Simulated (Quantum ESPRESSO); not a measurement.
# Work-function anisotropy of W, part 4 of 6

Aim: the work function of the low-index faces of W, their order, and how far the functional matters.

Quantum ESPRESSO 7.5; plane-wave DFT, PBE, PseudoDojo norm-conserving pseudopotentials.

So far. Step 6 (Electrostatic potential of (110)): On (110) the work function under LDA lies +0.27 eV from PBE's. Step 7 (Relaxation with pw.x of (100), PBE): The relaxation lowers the energy by 41 meV an atom. On the free atoms the largest force ends at 0.001 eV/Å.

## 8. Ground state of (100), PBE

Level of this step: plane-wave DFT, PBE, PseudoDojo norm-conserving pseudopotentials (Quantum ESPRESSO 7.5).

File 100.pbe.in:

```
&control
  prefix = '100.pbe'
  outdir = './out'
  pseudo_dir = './pseudo'
  calculation = 'scf'
  tprnfor = .true.
/
&system
  ibrav = 0
  nat = 5
  ntyp = 1
  ecutwfc = 62
  ecutrho = 248
  occupations = 'smearing'
  smearing = 'mv'
  degauss = 0.02
/
&electrons
  conv_thr = 1e-07
  mixing_beta = 0.4
  electron_maxstep = 120
  mixing_mode = 'local-TF'
/
ATOMIC_SPECIES
  W   183.8400  W.dojo-sr-pbe-0.4.1-standard.upf
CELL_PARAMETERS angstrom
  3.16000000000000 0.00000000000000 0.00000000000000
  0.00000000000000 3.16000000000000 0.00000000000000
  0.00000000000000 0.00000000000000 22.32000000000000
ATOMIC_POSITIONS crystal
  W   0.000000000000 0.000000000000 0.362555646100
  W   0.500000000000 0.500000000000 0.427242264700
  W   0.000000000000 0.000000000000 0.500000000000
  W   0.500000000000 0.500000000000 0.572757735300
  W   0.000000000000 0.000000000000 0.637444353900
K_POINTS automatic
  10 10 1 0 0 0
```

Started as:

```console
> OMP_NUM_THREADS=1 mpirun -n 4 pw.x -nk 4 -in 100.pbe.in > 100.pbe.out
```

Log:

```text
[banner, memory and clock lines left out]
Program PWSCF v.7.5 starts
[citation notice left out]

[...]
Message from routine setup:
[...]
bravais-lattice index     =            0
     lattice parameter (alat)  =       5.9715  a.u.
     unit-cell volume          =    1504.0593 (a.u.)^3
     number of atoms/cell      =            5
     number of atomic types    =            1
     number of electrons       =        70.00
     number of Kohn-Sham states=           42
     kinetic-energy cutoff     =      62.0000  Ry
     charge density cutoff     =     248.0000  Ry
     scf convergence threshold =      1.0E-07
     mixing beta               =       0.4000
     number of iterations used =            8  local-TF  mixing
     Exchange-correlation= PBE
                           (   1   4   3   4   0   0   0)

[...]
PseudoPot. # 1 for W  read from file:
     ./pseudo/W.dojo-sr-pbe-0.4.1-standard.upf
     Pseudo is Norm-conserving + core correction, Zval = 14.0
     Generated using ONCVPSP code by D. R. Hamann
     Using radial grid of 1396 points,  8 beta functions with:
                l(1) =   0
                l(2) =   0
                l(3) =   1
                l(4) =   1
                l(5) =   2
                l(6) =   2
                l(7) =   3
                l(8) =   3

     atomic species   valence    mass     pseudopotential
     W                14.00   183.84000     W ( 1.00)

     16 Sym. Ops., with inversion, found

[...]
number of k points=    21  Marzari-Vanderbilt smearing, width (Ry)=  0.0200
[...]
Dense  grid:    99051 G-vectors     FFT dimensions: (  30,  30, 216)

     Initial potential from superposition of free atoms

     starting charge      69.9974, renormalised to      70.0000

     negative rho (up, down):  1.026E-04 0.000E+00
     Starting wfcs are   50 randomized atomic wfcs

     per-process dynamical memory:   129.1 Mb

     Self-consistent Calculation

     iteration #  1     ecut=    62.00 Ry     beta= 0.40
     Davidson diagonalization with overlap
     ethr =  1.00E-02,  avg # of iterations =  2.6

     total energy              =    -758.22964733 Ry
     estimated scf accuracy    <       1.97126380 Ry

     iteration #  2     ecut=    62.00 Ry     beta= 0.40
[...]
total energy              =    -758.06853456 Ry
     estimated scf accuracy    <       0.99102003 Ry

     iteration #  3     ecut=    62.00 Ry     beta= 0.40
[...]
total energy              =    -758.14911330 Ry
     estimated scf accuracy    <       0.08143657 Ry

     iteration #  4     ecut=    62.00 Ry     beta= 0.40
[...]
total energy              =    -758.15041936 Ry
     estimated scf accuracy    <       0.06374240 Ry

     iteration #  5     ecut=    62.00 Ry     beta= 0.40
[...]
total energy              =    -758.15649074 Ry
     estimated scf accuracy    <       0.02115852 Ry

     iteration #  6     ecut=    62.00 Ry     beta= 0.40
[...]
total energy              =    -758.15259628 Ry
     estimated scf accuracy    <       0.01638383 Ry

[...]
iteration # 17     ecut=    62.00 Ry     beta= 0.40
[...]
total energy              =    -758.15408538 Ry
     estimated scf accuracy    <       0.00000179 Ry

     iteration # 18     ecut=    62.00 Ry     beta= 0.40
[...]
negative rho (up, down):  4.938E-06 0.000E+00

[...]
total energy              =    -758.15408623 Ry
     estimated scf accuracy    <       0.00000043 Ry

     iteration # 19     ecut=    62.00 Ry     beta= 0.40
[...]
negative rho (up, down):  7.067E-06 0.000E+00

[...]
total energy              =    -758.15408629 Ry
     estimated scf accuracy    <       0.00000036 Ry

     iteration # 20     ecut=    62.00 Ry     beta= 0.40
[...]
End of self-consistent calculation

          k = 0.0000 0.0000 0.0000 ( 12497 PWs)   bands (ev):

   -68.7568 -68.5528 -68.5434 -68.3734 -68.3655 -33.1729 -33.1037 -33.1037
   -33.0118 -32.9628 -32.8862 -32.8862 -32.6866 -32.6866 -32.5152 -32.2956
   -32.2564 -32.2564 -32.1937 -32.1937  -3.4567  -1.6417  -0.0382   0.1234
     0.6742   0.9250   1.3412   2.9493   4.2750   4.2750   4.5228   4.7743
     4.7743   5.0509   5.1863   5.2969   5.4724   5.4724   5.5302   7.0731
     7.0731   7.1121

          k = 0.0000 0.1000 0.0000 ( 12463 PWs)   bands (ev):

   -68.7541 -68.5481 -68.5399 -68.3763 -68.3693 -33.2096 -33.1625 -33.0837
   -33.0041 -32.9716 -32.8694 -32.8272 -32.7882 -32.6836 -32.4254 -32.3585
   -32.2700 -32.2234 -32.2126 -32.2103  -3.2309  -1.4743   0.1083   0.2703
     0.7366   0.9907   1.4851   2.9219   3.9305   4.0427   4.1170   4.7738
     4.7877   4.8705   4.9644   5.2810   5.6079   6.0253   6.1915   6.3946
     6.7241   7.4293

[...]
the Fermi energy is     5.4060 ev

!    total energy              =    -758.15408633 Ry
     estimated scf accuracy    <       0.00000002 Ry
     smearing contrib. (-TS)   =      -0.00020817 Ry
     internal energy E=F+TS    =    -758.15387817 Ry

     The total energy is F=E-TS. E is the sum of the following terms:
     one-electron contribution =   -5270.49381437 Ry
     hartree contribution      =    2633.50182115 Ry
     xc contribution           =    -165.41583673 Ry
     ewald contribution        =    2044.25395178 Ry

     convergence has been achieved in  20 iterations

     Forces acting on atoms (cartesian axes, Ry/au):

     atom    1 type  1   force =     0.00000000    0.00000000    0.00078311
     atom    2 type  1   force =     0.00000000    0.00000000   -0.00014246
     atom    3 type  1   force =     0.00000000    0.00000000    0.00000000
     atom    4 type  1   force =     0.00000000    0.00000000    0.00014246
     atom    5 type  1   force =     0.00000000    0.00000000   -0.00078311

     Total force =     0.001126     Total SCF correction =     0.000457
     SCF correction compared to forces is large: reduce conv_thr to get better values

[...]
```

Elapsed: 96 s, on 4 MPI ranks of Arm Neoverse V2, shared host; peak memory 0.77 GiB; 6.4 min of CPU time.

Read from the output:

| Quantity | Value |
| --- | --- |
| free energy | -10315.2118 eV |
| Fermi energy | 5.406 eV |

## 9. Potential by pp.x of (100)

File 100.pbe.pot.in:

```
&inputpp
  prefix = '100.pbe'
  outdir = './out'
  filplot = '100.pbe.pot.dat'
  plot_num = 11
/
```

Started as:

```console
> OMP_NUM_THREADS=1 mpirun -n 4 pp.x -in 100.pbe.pot.in > 100.pbe.pot.out
```

Log:

```text
[banner, memory and clock lines left out]
Program POST-PROC v.7.5 starts

          URL

     ./out/100.pbe.save/

     IMPORTANT: XC functional enforced from input :
     Exchange-correlation= PBE
                           (   1   4   3   4   0   0   0)
     Any further DFT definition will be discarded
     Please, verify this is what you really want

     Calling punch_plot, plot_num =  11
     Writing data to file  100.pbe.pot.dat
     Message from routine chdens:
     namelist plot not found or invalid, exiting
```

The job ended after 0.71 s (4 MPI ranks; peak memory 0.11 GiB).

Numbers from this step:

```
work function of the upper face                                       : 4.150 eV
slope of the potential above                                          : 7.87e-4 eV/Å
upper vacuum line continued to the top atoms, over the Fermi level    : 4.146 eV
work function of the lower face                                       : 4.150 eV
slope of the potential below                                          : -5.61e-4 eV/Å
lower vacuum line continued to the bottom atoms, over the Fermi level : 4.147 eV
```

The potential energy, planar mean oscillates, so the rows of the table below give means over windows of 1.55 Å about each position, cut where the curve ends. Its maxima inside the range that stand out by 2 % of the span (Å: eV): 8.8: -11.7, 10.3: -8.66, 12.0: -8.66, 13.5: -11.7. Its minima: 8.1: -31.6, 9.5: -32.2, 11.2: -32.0, 12.8: -32.2, 14.3: -31.6.

Electrostatic potential energy of an electron; zero at the Fermi level. Potential energy, planar mean against z; means over each step:

```tsv
z (Å)	potential energy, planar mean (eV)
0.78	4.15
2.33	4.15
3.88	4.14
5.43	3.96
6.98	-1.95
8.53	-21.2
10.08	-18.9
11.63	-19.0
13.18	-21.3
14.73	-14.2
16.28	3.42
17.83	4.13
19.38	4.15
20.93	4.15
```

## 10. Self-consistent run of (100), LDA

Level of this step: plane-wave DFT, LDA, PseudoDojo norm-conserving pseudopotentials (Quantum ESPRESSO 7.5).

100.lda.in is the input of step 8 with these lines changed:

```diff
@@ -1,3 +1,3 @@
 &control
-  prefix = '100.pbe'
+  prefix = '100.lda'
   outdir = './out'
@@ -24,3 +24,3 @@
 ATOMIC_SPECIES
-  W   183.8400  W.dojo-sr-pbe-0.4.1-standard.upf
+  W   183.8400  W.dojo-sr-lda-0.4.1-standard.upf
 CELL_PARAMETERS angstrom
```

Started as:

```console
> OMP_NUM_THREADS=1 mpirun -n 4 pw.x -nk 4 -in 100.lda.in > 100.lda.out
```

Log:

```text
[banner, memory and clock lines left out]
Program PWSCF v.7.5 starts
[...]
Message from routine setup:
[...]
number of electrons       =        70.00
     number of Kohn-Sham states=           42
     kinetic-energy cutoff     =      62.0000  Ry
     charge density cutoff     =     248.0000  Ry
[...]
number of k points=    21  Marzari-Vanderbilt smearing, width (Ry)=  0.0200
[...]
Dense  grid:    99051 G-vectors     FFT dimensions: (  30,  30, 216)
[...]
negative rho (up, down):  1.000E-04 0.000E+00
     Starting wfcs are   50 randomized atomic wfcs
[...]
estimated scf accuracy    <       1.93482208 Ry
[...]
estimated scf accuracy    <       0.94014932 Ry
[...]
estimated scf accuracy    <       0.07815058 Ry
[...]
estimated scf accuracy    <       0.06731624 Ry
[...]
estimated scf accuracy    <       0.01459546 Ry
[...]
estimated scf accuracy    <       0.01545526 Ry
[...]
estimated scf accuracy    <       0.02232685 Ry
[...]
estimated scf accuracy    <       0.01363798 Ry
[...]
negative rho (up, down):  4.419E-03 0.000E+00
[...]
estimated scf accuracy    <       0.00281003 Ry
[...]
negative rho (up, down):  7.020E-03 0.000E+00
[...]
estimated scf accuracy    <       0.01202524 Ry
[...]
negative rho (up, down):  3.704E-03 0.000E+00
[...]
estimated scf accuracy    <       0.00339965 Ry
[...]
negative rho (up, down):  5.902E-04 0.000E+00
[...]
estimated scf accuracy    <       0.00138146 Ry
[...]
negative rho (up, down):  6.065E-04 0.000E+00
[...]
estimated scf accuracy    <       0.00126280 Ry
[...]
negative rho (up, down):  4.160E-04 0.000E+00
[...]
estimated scf accuracy    <       0.00087424 Ry
[...]
negative rho (up, down):  2.583E-04 0.000E+00
[...]
estimated scf accuracy    <       0.00029836 Ry
[...]
negative rho (up, down):  6.584E-05 0.000E+00
[...]
estimated scf accuracy    <       0.00010401 Ry
[...]
negative rho (up, down):  2.374E-05 0.000E+00
[...]
estimated scf accuracy    <       0.00000430 Ry
[...]
negative rho (up, down):  6.678E-07 0.000E+00
[...]
estimated scf accuracy    <       0.00000112 Ry
[...]
negative rho (up, down):  4.026E-06 0.000E+00
[...]
estimated scf accuracy    <       0.00000115 Ry
[...]
negative rho (up, down):  3.071E-06 0.000E+00
[...]
estimated scf accuracy    <       0.00000012 Ry
[...]
the Fermi energy is     5.0881 ev
!    total energy              =    -758.82592186 Ry
     estimated scf accuracy    <       0.00000002 Ry
     smearing contrib. (-TS)   =      -0.00049537 Ry
     internal energy E=F+TS    =    -758.82542649 Ry
[...]
one-electron contribution =   -5272.76947265 Ry
     hartree contribution      =    2633.95721710 Ry
     xc contribution           =    -164.26712272 Ry
     ewald contribution        =    2044.25395178 Ry
     convergence has been achieved in  21 iterations
[...]
Total force =     0.056940     Total SCF correction =     0.000734
[...]
```

Run time: 99 s. Hardware: 4 MPI ranks; peak memory 0.78 GiB; 6.6 min of CPU time.

Numbers from this step:

- free energy: -10324.3526 eV
- Fermi energy: 5.088 eV

## 11. Potential by pp.x of (100)

File 100.lda.pot.in:

```
&inputpp
  prefix = '100.lda'
  outdir = './out'
  filplot = '100.lda.pot.dat'
  plot_num = 11
/
```

Started as:

```console
> OMP_NUM_THREADS=1 mpirun -n 4 pp.x -in 100.lda.pot.in > 100.lda.pot.out
```

Run time: 0.69 s. Hardware: 4 MPI ranks; peak memory 0.11 GiB; 2.4 s of CPU time.

This step gave:

```
work function of the upper face                                       : 4.443 eV
slope of the potential above                                          : 6.32e-4 eV/Å
upper vacuum line continued to the top atoms, over the Fermi level    : 4.439 eV
work function of the lower face                                       : 4.443 eV
slope of the potential below                                          : -4.48e-4 eV/Å
lower vacuum line continued to the bottom atoms, over the Fermi level : 4.440 eV
```

On (100) the work function under LDA lies +0.29 eV from PBE's.

(Part 4 of 6 ends here.)

[Logs are printed without paths, hosts, clocks, repeated set-up lines and the standing remarks that a program may print on its own settings, such as how far it seeks lower states.]

[Hosts, paths, dates, database ids (printed as entryN), source tags and the programs' standing remarks are cut or masked in the printed files.]

[Maps of the electrostatic potential energy from the unnamed code leave out the sawtooth potential of an applied field or a dipole correction, so their vacuum need not be flat; planar profiles and work functions include it.]
